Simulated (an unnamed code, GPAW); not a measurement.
**Mg/Ir(111) in an electric field**

Aim: the dipole that a field along the normal induces in Mg/Ir(111).

Calculated with GPAW 26.7.0 and the unnamed code; unnamed-code plane waves; slab in vacuum with a dipole correction, relaxation, in the first sound run; inputs show where later runs differ.

## Step 1: Set-up

The cell holds 5 atoms: 4 Ir and 1 Mg. Cell: a = 2.715 Å, b = 2.715 Å, c = 25.612 Å, α = 90.0°, β = 90.0°, γ = 60.0°. Vacuum lies along c.

## Step 2: Relaxation

Forces are removed first; all later runs use this geometry. The lowest 2 atoms are held at bulk positions and keep their forces.

Contents of input.yaml:

```yaml
crystal:
  lattice:
    - [2.7152900398, 0.0, 0.0]
    - [1.3576450199, 2.3515101531, 0.0]
    - [0.0, 0.0, 25.6120751011]
  atoms:
    - { symbol: Ir, position: [0.0, 0.0, 0.3123526684] }
    - { symbol: Ir, position: [0.3333333333, 0.3333333333, 0.398914379] }
    - { symbol: Ir, position: [0.6666666667, 0.6666666667, 0.4854760896] }
    - { symbol: Ir, position: [0.0, 0.0, 0.5720378003] }
    - { symbol: Mg, position: [0.0, 0.0, 0.6876473316] }
kpoints:
  mp_grid: { grid: [13, 13, 1] }
hamiltonian:
  xc: pbe
scf:
  occupations: { method: fermi_dirac, width: 0.1 }
efield:
  axis: 3
  dipole_correction: true
  ramp_width: 0.05
relax:
  f_tol: 0.02
  max_steps: 60
  constraints: [{ sites: [0, 1] }]
output:
  write_potential: true
  write_density: true
  volumetric_format: npy
```

Command:

```console
$ dft run input.yaml --threads 2 --pin off --max-ram 4096MiB --backend cpu --events-out ev --progress --plain --runs-dir out
```

Numbers of over 12 decimals in the logs are rounded to 6 here.

Log:

```text
Engine: dft, x86_64-unknown-linux-gnu
Pseudopotentials: kind: paw
Pseudopotential: Ir, paw, valence charge 17, recommended cutoff 420 eV (normal), Ir.paw
Pseudopotential: Mg, paw, valence charge 10, recommended cutoff 420 eV (normal), Mg.paw
Functional definition: PBE
  parameter kappa = 0.804
  parameter beta = 0.066725
  exchange = pbe_x(kappa = kappa, mu = beta*pi^2/3)
  correlation = pbe_c(beta = beta)
Crystal: 5 atoms, lattice volume = 163.534 Å³
Basis set: ecut = 420 eV, 3235 PW (Γ), exchange–correlation on 40×40×360 points (8 copies of the dense FFT grid, shifted against one another)
Bands: 47, of which v1, the nominal top of the filled ones, is band 39 counted from 1 (38 counted from 0)
Symmetry: 6 space group operations
Space group: P3m1 (ITA 156), of the structure as read, at distance tolerance 5.5e-5 Å
k-points: 21 of 169 (time reversal used)
Non-local potential: Ir, projectors of the file, l = 0: 3, l = 1: 2, l = 2: 2, l = 3: 1
Non-local potential: Mg, projectors of the file, l = 0: 3, l = 1: 2, l = 2: 1
PAW form: soft (Blöchl's): semilocal exchange-correlation on the pseudo side does not see the compensation charge
PAW one-centre angular grid: Ir, 590 points (default); XC on 64 Gauss nodes
PAW one-centre angular grid: Mg, 110 points (default); XC on 64 Gauss nodes
Initial density: superposition of atomic densities (neutral atoms: chi_scale 0, normalization atom), corrected by the library's trained network
Initial wavefunctions: pseudopotential atomic-orbital guess
Functional: x = pbe(κ = 0.804, μ = 0.219515), c = pbe(β = 0.066725)
SCF iter   1: F=—  HF=-49663.389751 eV  |F-HF|=—  |Δ(HF+E_count)|=         —  Δρ=1.53e-2  dr2=1.28e1  ethr=1.77e-3  p=0.096 e·Å  D=1.06e-1 V/Å  ΔV_dip=-2.72 eV  dr2_dipole=7.18e0  V_vac-E_F(+/−)=2.62/5.34 eV  ⟨swp⟩=9.0  Hψ=4487  notcnv=0  defer=2
efield: sawtooth ramp at fractional position 0.9750 (placed from the atoms, in the widest stretch of the axis that holds none; the zero of the levels goes with the place), width 0.0500; the density the first Hamiltonian is built on has a dipole p = 0.096 e·Å; the dipole correction subtracts the counter field D = 1.06e-1 V/Å, which shifts the + side's vacuum level by -2.72 eV against the − side's; the planar-averaged density in the ramp window peaks in size at 3.6e-5 e/Å³
preconditioner: auto → LDOS  [metal: Δε(μ)=0.037 eV  Ē_g=5.957 eV  σ=0.100 eV  W_gap=0.09  n_scr=18 (ndim 8)  ℏωp=17.9 eV  f_vac=0.488  D(μ)=4.55/eV (n_scr^D=18)  β→1.0]
SCF iter   2: F=—  HF=-49663.194673 eV  |F-HF|=—  |Δ(HF+E_count)|=   1.95e-1  Δρ=4.48e-3  dr2=1.90e-1  ethr=1.77e-3  p=0.065 e·Å  D=7.14e-2 V/Å  ΔV_dip=-1.83 eV  dr2_dipole=6.48e-2  V_vac-E_F(+/−)=3.60/5.43 eV  ⟨swp⟩=2.0  Hψ=1226  notcnv=0  defer=4
SCF iter   3: F=—  HF=-49663.192802 eV  |F-HF|=—  |Δ(HF+E_count)|=   1.87e-3  Δρ=1.59e-3  dr2=8.98e-3  ethr=2.43e-4  p=0.065 e·Å  D=7.21e-2 V/Å  ΔV_dip=-1.85 eV  dr2_dipole=8.66e-5  V_vac-E_F(+/−)=3.68/5.52 eV  ⟨swp⟩=2.0  Hψ=1201  notcnv=0  defer=4
SCF iter   4: F=—  HF=-49663.192246 eV  |F-HF|=—  |Δ(HF+E_count)|=   5.56e-4  Δρ=1.01e-3  dr2=7.41e-3  ethr=1.15e-5  p=0.064 e·Å  D=7.04e-2 V/Å  ΔV_dip=-1.80 eV  dr2_dipole=2.42e-4  V_vac-E_F(+/−)=3.68/5.49 eV  ⟨swp⟩=3.0  Hψ=1936  notcnv=0  defer=4
SCF iter   5: F=—  HF=-49663.191145 eV  |F-HF|=—  |Δ(HF+E_count)|=   1.10e-3  Δρ=2.14e-4  dr2=1.98e-4  ethr=9.50e-6  p=0.064 e·Å  D=7.08e-2 V/Å  ΔV_dip=-1.81 eV  dr2_dipole=2.20e-5  V_vac-E_F(+/−)=3.69/5.50 eV  ⟨swp⟩=2.0  Hψ=1380  notcnv=0  defer=4
SCF iter   6: F=-49663.191140 eV  HF=-49663.191137 eV  |F-HF|=2.22e-6  |Δ(HF+E_count)|=   7.39e-6  Δρ=4.77e-5  dr2=4.54e-6  ethr=1.28e-8  p=0.064 e·Å  D=7.09e-2 V/Å  ΔV_dip=-1.82 eV  dr2_dipole=4.62e-11  V_vac-E_F(+/−)=3.69/5.50 eV  ⟨swp⟩=12.5  Hψ=10178  notcnv=0
SCF 1 converged in 6 iterations: F = -49663.191140 eV  dr2 = 4.54e-6
  greatest PAW one-centre occupation: 1.000 electrons in one spin orbital (limit 2), on the Mg atom at site 4 (counted from 0), in its partial waves of l = 0
relax step   1: F+E_penalty+E_count = -49663.19113959 eV  Δ(F+E_penalty+E_count) = +0.000e0 eV  max|allowed force component| = 5.540e-1 eV/Å  Δτ_max = 0.0000 Å  (6 SCF iters, dr2 threshold 1.00e-5 eV, accepted)
Initial density: handed on by an earlier stage of this run
Initial wavefunctions: those handed on with the density
iter 1 solved again at ethr=1.71e-3 eV; its pass at ethr=3.10e-3 eV (dr2=1.33e0 eV) is discarded
SCF iter   1: F=—  HF=-49663.309382 eV  |F-HF|=—  |Δ(HF+E_count)|=         —  Δρ=8.71e-3  dr2=1.36e0  ethr=1.71e-3  p=0.064 e·Å  D=7.09e-2 V/Å  ΔV_dip=-1.82 eV  dr2_dipole=4.57e-1  V_vac-E_F(+/−)=3.73/5.55 eV  ⟨swp⟩=1.0  Hψ=3903  notcnv=0  defer=2
efield: sawtooth ramp at fractional position 0.9750 (handed on by an earlier solve), width 0.0500; the density the first Hamiltonian is built on has a dipole p = 0.064 e·Å; the dipole correction subtracts the counter field D = 7.09e-2 V/Å, which shifts the + side's vacuum level by -1.82 eV against the − side's; the planar-averaged density in the ramp window peaks in size at 2.9e-6 e/Å³
preconditioner: auto → LDOS  [metal: Δε(μ)=0.015 eV  Ē_g=6.116 eV  σ=0.100 eV  W_gap=0.04  n_scr=18 (ndim 8)  ℏωp=17.9 eV  f_vac=0.495  D(μ)=4.65/eV (n_scr^D=18)  β→1.0]
SCF iter   2: F=—  HF=-49663.300886 eV  |F-HF|=—  |Δ(HF+E_count)|=   8.50e-3  Δρ=5.02e-3  dr2=1.65e-1  ethr=1.71e-3  p=0.060 e·Å  D=6.68e-2 V/Å  ΔV_dip=-1.71 eV  dr2_dipole=1.03e-2  V_vac-E_F(+/−)=3.78/5.49 eV  ⟨swp⟩=2.2  Hψ=1322  notcnv=0  defer=2
SCF iter   3: F=—  HF=-49663.272700 eV  |F-HF|=—  |Δ(HF+E_count)|=   2.82e-2  Δρ=1.28e-3  dr2=1.01e-2  ethr=2.11e-4  p=0.058 e·Å  D=6.44e-2 V/Å  ΔV_dip=-1.65 eV  dr2_dipole=2.01e-5  V_vac-E_F(+/−)=3.86/5.51 eV  ⟨swp⟩=2.6  Hψ=1658  notcnv=0  defer=3
SCF iter   4: F=—  HF=-49663.270702 eV  |F-HF|=—  |Δ(HF+E_count)|=   2.00e-3  Δρ=4.23e-4  dr2=8.93e-4  ethr=1.30e-5  p=0.057 e·Å  D=6.36e-2 V/Å  ΔV_dip=-1.63 eV  dr2_dipole=1.91e-5  V_vac-E_F(+/−)=3.88/5.51 eV  ⟨swp⟩=2.9  Hψ=1842  notcnv=0  defer=5
SCF iter   5: F=—  HF=-49663.270669 eV  |F-HF|=—  |Δ(HF+E_count)|=   3.30e-5  Δρ=1.83e-4  dr2=1.03e-4  ethr=1.14e-6  p=0.057 e·Å  D=6.31e-2 V/Å  ΔV_dip=-1.62 eV  dr2_dipole=1.40e-9  V_vac-E_F(+/−)=3.89/5.51 eV  ⟨swp⟩=2.3  Hψ=1423  notcnv=0  defer=5
SCF iter   6: F=-49663.270681 eV  HF=-49663.270691 eV  |F-HF|=1.02e-5  |Δ(HF+E_count)|=   2.21e-5  Δρ=5.90e-5  dr2=1.83e-5  ethr=2.46e-8  p=0.057 e·Å  D=6.28e-2 V/Å  ΔV_dip=-1.61 eV  dr2_dipole=1.58e-6  V_vac-E_F(+/−)=3.90/5.51 eV  ⟨swp⟩=12.1  Hψ=9844  notcnv=0
SCF 2 converged in 6 iterations: F = -49663.270681 eV  dr2 = 1.83e-5
relax step   2: F+E_penalty+E_count = -49663.27068130 eV  Δ(F+E_penalty+E_count) = -7.954e-2 eV  max|allowed force component| = 3.447e-1 eV/Å  Δτ_max = 0.1949 Å  (6 SCF iters, dr2 threshold 1.92e-5 eV, accepted)
iter 1 solved again at ethr=2.00e-4 eV; its pass at ethr=3.10e-3 eV (dr2=1.56e-1 eV) is discarded
SCF iter   1: F=—  HF=-49663.287178 eV  |F-HF|=—  |Δ(HF+E_count)|=         —  Δρ=4.51e-3  dr2=1.30e-1  ethr=2.00e-4  p=0.057 e·Å  D=6.28e-2 V/Å  ΔV_dip=-1.61 eV  dr2_dipole=6.94e-2  V_vac-E_F(+/−)=3.89/5.50 eV  ⟨swp⟩=2.0  Hψ=3795  notcnv=0  defer=3
efield: sawtooth ramp at fractional position 0.9750 (handed on by an earlier solve), width 0.0500; the density the first Hamiltonian is built on has a dipole p = 0.057 e·Å; the dipole correction subtracts the counter field D = 6.28e-2 V/Å, which shifts the + side's vacuum level by -1.61 eV against the − side's; the planar-averaged density in the ramp window peaks in size at 1.3e-6 e/Å³
preconditioner: auto → LDOS  [metal: Δε(μ)=0.057 eV  Ē_g=6.214 eV  σ=0.100 eV  W_gap=0.14  n_scr=18 (ndim 8)  ℏωp=17.9 eV  f_vac=0.497  D(μ)=4.69/eV (n_scr^D=18)  β→1.0]
SCF iter   2: F=—  HF=-49663.284163 eV  |F-HF|=—  |Δ(HF+E_count)|=   3.01e-3  Δρ=1.37e-3  dr2=3.52e-3  ethr=1.66e-4  p=0.056 e·Å  D=6.25e-2 V/Å  ΔV_dip=-1.60 eV  dr2_dipole=8.82e-5  V_vac-E_F(+/−)=3.90/5.50 eV  ⟨swp⟩=1.9  Hψ=1276  notcnv=0  defer=3
SCF iter   3: F=—  HF=-49663.283458 eV  |F-HF|=—  |Δ(HF+E_count)|=   7.05e-4  Δρ=6.91e-4  dr2=2.99e-3  ethr=4.52e-6  p=0.056 e·Å  D=6.24e-2 V/Å  ΔV_dip=-1.60 eV  dr2_dipole=7.22e-5  V_vac-E_F(+/−)=3.90/5.50 eV  ⟨swp⟩=3.0  Hψ=2106  notcnv=0  defer=4
SCF iter   4: F=—  HF=-49663.282893 eV  |F-HF|=—  |Δ(HF+E_count)|=   5.65e-4  Δρ=1.41e-4  dr2=6.30e-5  ethr=3.84e-6  p=0.056 e·Å  D=6.24e-2 V/Å  ΔV_dip=-1.60 eV  dr2_dipole=9.91e-9  V_vac-E_F(+/−)=3.90/5.50 eV  ⟨swp⟩=2.1  Hψ=1449  notcnv=0  defer=3
SCF iter   5: F=-49663.282890 eV  HF=-49663.282892 eV  |F-HF|=1.87e-6  |Δ(HF+E_count)|=   1.75e-6  Δρ=4.96e-5  dr2=7.21e-6  ethr=9.52e-9  p=0.056 e·Å  D=6.21e-2 V/Å  ΔV_dip=-1.59 eV  dr2_dipole=1.83e-7  V_vac-E_F(+/−)=3.91/5.50 eV  ⟨swp⟩=14.1  Hψ=10711  notcnv=0
SCF 3 converged in 5 iterations: F = -49663.282890 eV  dr2 = 7.21e-6
relax step   3: F+E_penalty+E_count = -49663.28288966 eV  Δ(F+E_penalty+E_count) = -1.221e-2 eV  max|allowed force component| = 1.118e-1 eV/Å  Δτ_max = 0.1044 Å  (5 SCF iters, dr2 threshold 7.42e-6 eV, accepted)
[...]
relax step   4: F+E_penalty+E_count = -49663.28475817 eV  Δ(F+E_penalty+E_count) = -1.869e-3 eV  max|allowed force component| = 7.363e-3 eV/Å  Δτ_max = 0.0322 Å  (6 SCF iters, dr2 threshold 1.32e-6 eV, accepted)
iter 1 solved again at ethr=2.32e-10 eV; its pass at ethr=3.10e-3 eV (dr2=1.81e-7 eV) is discarded
SCF iter   1: F=—  HF=-49663.284749 eV  |F-HF|=—  |Δ(HF+E_count)|=         —  Δρ=8.19e-6  dr2=1.80e-7  ethr=2.32e-10  p=0.056 e·Å  D=6.23e-2 V/Å  ΔV_dip=-1.60 eV  dr2_dipole=1.96e-8  V_vac-E_F(+/−)=3.90/5.50 eV  ⟨swp⟩=1.1  Hψ=2480  notcnv=0  defer=5
efield: sawtooth ramp at fractional position 0.9750 (handed on by an earlier solve), width 0.0500; the density the first Hamiltonian is built on has a dipole p = 0.056 e·Å; the dipole correction subtracts the counter field D = 6.23e-2 V/Å, which shifts the + side's vacuum level by -1.60 eV against the − side's; the planar-averaged density in the ramp window peaks in size at 1.1e-6 e/Å³
preconditioner: auto → LDOS  [metal: Δε(μ)=0.045 eV  Ē_g=6.177 eV  σ=0.100 eV  W_gap=0.11  n_scr=18 (ndim 8)  ℏωp=17.9 eV  f_vac=0.494  D(μ)=4.69/eV (n_scr^D=18)  β→1.0]
SCF iter   2: F=—  HF=-49663.284758 eV  |F-HF|=—  |Δ(HF+E_count)|=   9.45e-6  Δρ=6.07e-6  dr2=2.12e-7  ethr=2.31e-10  p=0.056 e·Å  D=6.23e-2 V/Å  ΔV_dip=-1.60 eV  dr2_dipole=9.70e-13  V_vac-E_F(+/−)=3.90/5.50 eV  ⟨swp⟩=2.1  Hψ=1781  notcnv=0  defer=5
SCF iter   3: F=-49663.284758 eV  HF=-49663.284758 eV  |F-HF|=3.50e-8  |Δ(HF+E_count)|=   3.00e-8  Δρ=2.62e-6  dr2=4.44e-8  ethr=1.28e-10  p=0.056 e·Å  D=6.23e-2 V/Å  ΔV_dip=-1.60 eV  dr2_dipole=9.99e-10  V_vac-E_F(+/−)=3.90/5.50 eV  ⟨swp⟩=9.6  Hψ=8151  notcnv=0
SCF 5 converged in 3 iterations: F = -49663.284758 eV  dr2 = 4.44e-8
relax step   5: F+E_penalty+E_count = -49663.28475829 eV  Δ(F+E_penalty+E_count) = -1.133e-7 eV  max|allowed force component| = 7.375e-3 eV/Å  Δτ_max = 0.0000 Å  (3 SCF iters, accepted)
NSCF: frozen V_eff on 21 k-points
the band table was solved once a step of the walk had ended and its energy, with any forces and stress, was formed, with the checks that follow a solve (4556 applications of the Hamiltonian). They found nothing against the state; the energy, forces and stress were not computed again (output.eigenvalues in the input reference)
WARN: The input density's exchange-correlation potential varies sharply where the density is thin. Do not read a vacuum level from v_tot or v_xc, or from such a field of the output density. On a cell that repeats whose density bears no net charge and no dipole along the vacuum's axis use v_es (v_loc + v_h of the components); under efield.dipole_correction with no amplitude use v_es + v_field, which holds any external [...]
SCF converged after 3 iterations
Free energy (F): -49663.284758 eV
Harris-Foulkes:  -49663.284758 eV  (|F-HF|=3.50e-8)
Internal energy: -49663.128969 eV  (E = F + TS)
E sigma→0 (E₀):  -49663.206864 eV
Entropy (-TS):   -0.155789 eV (-31.158 meV/atom)
Fermi energy:    7.191357 eV
Dipole field:    D = 0.062276 V/Å  (p = 0.056282 e·Å, saw-weighted, corrected)
Work function:   Φ+ = 3.9031 eV   Φ− = 5.4982 eV
Levels:          The Fermi level and band energies are counted from a zero that moves with the ramp; work functions are not
--- Per-component energies (eV) ---
  E_band       = -1913.038383
  E_kinetic    = 2564.362345
  E_local      = -131331.374554  (includes V_loc(G=0)·N_el)
  E_nonlocal   = 387.680363
  E_hartree    = 64326.015366
  E_xc         = -1098.744651
  E_vxc        = -1234.883445  (∫ρ·V_xc dr)
  E_paw        = -37185.465577  (= ΣΔE_a)
  E_vpaw       = -954.298355  (= ΣTr[D̂ρ^β])
  E_aug_tail   = 0.000218  (compensation charges beyond the density's cutoff)
  E_efield     = 0.001753  (sawtooth field / dipole correction)
  E_vefield    = 3.419231  (∫n·V_field dr)
  E_ewald      = 52674.395770
  E_smearing   = -0.155789  (= −TS)
  E_closure    = 0.000000  (closes the sum)
  Σ components = -49663.284758   (vs F -49663.284758, Δ=0.00e0)
--- Forces (eV/Å), atoms counted from 1 ---
  atom   1  Ir     0.00000000    -0.00000000     0.16890133
  atom   2  Ir     0.00000000    -0.00000000    -0.17383931
  atom   3  Ir    -0.00000000     0.00000000    -0.00317540
  atom   4  Ir     0.00000000     0.00000000     0.00737467
  atom   5  Mg    -0.00000000    -0.00000000     0.00072740
  max |Σ_I F_I| component: 1.13e-5 eV/Å
--- Band table (eV; the first three rows and the last of 21) ---
  k-point 0: bands = [... 35 lower, 4.2872, 5.5028, 6.0177, 6.0177, 6.3777, 6.3777, 7.0253, 7.2746, ... 4 higher]
  k-point 1: bands = [... 35 lower, 4.4625, 5.2521, 5.8125, 5.8650, 6.2293, 6.4172, 6.5859, 7.2729, ... 4 higher]
  k-point 2: bands = [... 35 lower, 4.9590, 4.9932, 5.2582, 5.7247, 5.8026, 6.4188, 6.9080, 7.2641, ... 4 higher]
  k-point 20: bands = [... 35 lower, 5.8731, 6.5077, 7.2853, 7.5749, 7.8226, 8.5311, 9.7577, 11.9380, ... 4 higher]
--- Relaxed structure (5 steps of the walk, 5 accepted, 0 SCFs on fresh bases) ---
  F+E_penalty+E_count = -49663.28475829 eV   max|allowed force component| = 7.375e-3 eV/Å
  atoms:
    - { symbol: Ir, position: [0.0, 0.0, 0.312353] }
    - { symbol: Ir, position: [0.333333, 0.333333, 0.398914] }
    - { symbol: Ir, position: [0.666667, 0.666667, 0.485663] }
    - { symbol: Ir, position: [0, 0, 0.572854] }
    - { symbol: Mg, position: [0, 0, 0.677219] }
```

It took 16 s on 2 threads of Intel Xeon 6975P-C (Granite Rapids), shared host; peak memory 0.53 GiB; 30 s of CPU time.

The steps of the relaxation:

```tsv
step	energy less that of the first step (eV)	largest force component (eV/Å)
1	0.0000	0.5540
2	-0.0795	0.3447
3	-0.0917	0.1118
4	-0.0936	0.0074
5	-0.0936	0.0074
```

The run keeps the 6 symmetry operations that it works with, so distortions that break them were not tested.

The atoms that moved most (Å):

```tsv
atom	dx	dy	dz	length
Mg5	0.000	0.000	-0.267	0.267
Ir4	0.000	0.000	0.021	0.021
```

The relaxed structure:

```cif
data_structure
_symmetry_space_group_name_H-M 'P 1'
_symmetry_Int_Tables_number 1
_cell_length_a 2.7153
_cell_length_b 2.7153
_cell_length_c 25.6121
_cell_angle_alpha 90.000
_cell_angle_beta 90.000
_cell_angle_gamma 60.000
_cell_volume 163.53
loop_
_atom_site_label
_atom_site_type_symbol
_atom_site_fract_x
_atom_site_fract_y
_atom_site_fract_z
_atom_site_occupancy
Ir1 Ir 0.00000 0.00000 0.31235 1
Ir2 Ir 0.33333 0.33333 0.39891 1
Ir3 Ir 0.66667 0.66667 0.48566 1
Ir4 Ir 0.00000 0.00000 0.57285 1
Mg5 Mg 0.00000 0.00000 0.67722 1
```

This step gave:

```
free energy             : -49663.2848 eV
smearing term TS        : 0.1558 eV
symmetry operations     : 6
upper work function     : 3.903 eV
lower work function     : 5.498 eV
dipole along the normal : 0.05628 e·Å
dipole field            : 0.06228 V/Å
vacuum level above      : 11.09 eV
vacuum level below      : 12.69 eV
```

The electrostatic potential energy of an electron (with the applied field's), less the Fermi level, planar mean oscillates, so the rows of the table below give means over windows of 2.28 Å about each position, cut where the curve ends. Its maxima inside the range that stand out by 2 % of the span (Å: eV): 1.3: 5.50, 9.1: -1.78, 11.4: -2.11, 13.5: -1.76, 16.1: 1.61. Its minima: 8.0: -24.3, 10.2: -24.9, 12.4: -24.7, 14.7: -24.5, 17.4: -17.4.

The electrostatic potential energy of an electron (with the applied field's), less the Fermi level, planar mean by z; means over each step:

z (Å), electrostatic potential energy of an electron (with the applied field's), less the Fermi level, planar mean (eV) and a bar from the least value:
```
     1.14        5.4 ##############################
     3.42        5.5 ##############################
     5.70        4.9 #############################
     7.98      -12.4 #
    10.26      -13.3 
    12.54      -13.2 
    14.82      -12.3 ##
    17.10       -7.2 ##########
    19.38        2.8 ##########################
    21.66        3.9 ###########################
    23.94        3.9 ###########################
```

The valence density, planar mean oscillates, so the rows of the table below give means over windows of 2.28 Å about each position, cut where the curve ends. Its maxima inside the range that stand out by 2 % of the span (Å: e/Å³): 8.0: 2.21, 10.2: 2.22, 12.4: 2.21, 14.7: 2.21, 17.4: 2.11. Its minima: 9.1: 0.383, 11.4: 0.383, 13.5: 0.370, 16.4: 0.127.

Valence density, planar mean against z; means over each step:

z (Å), valence density, planar mean (e/Å³) and a bar:
```
     3.42       0.00 
     5.70       0.02 #
     7.98       1.15 #############################
    10.26       1.18 ##############################
    12.54       1.18 ##############################
    14.82       1.14 #############################
    17.10       0.67 #################
    19.38       0.03 #
    21.66       0.00
```

The relaxation lowered the energy of the cell by 0.0936 eV.

[end of part 1 of 2]

[Logs are printed without paths, hosts, clocks, repeated set-up lines and the standing remarks that a program may print on its own settings, such as how far it seeks lower states.]

[Hosts, paths, dates, database ids (printed as entryN), source tags and the programs' standing remarks are cut or masked in the printed files.]
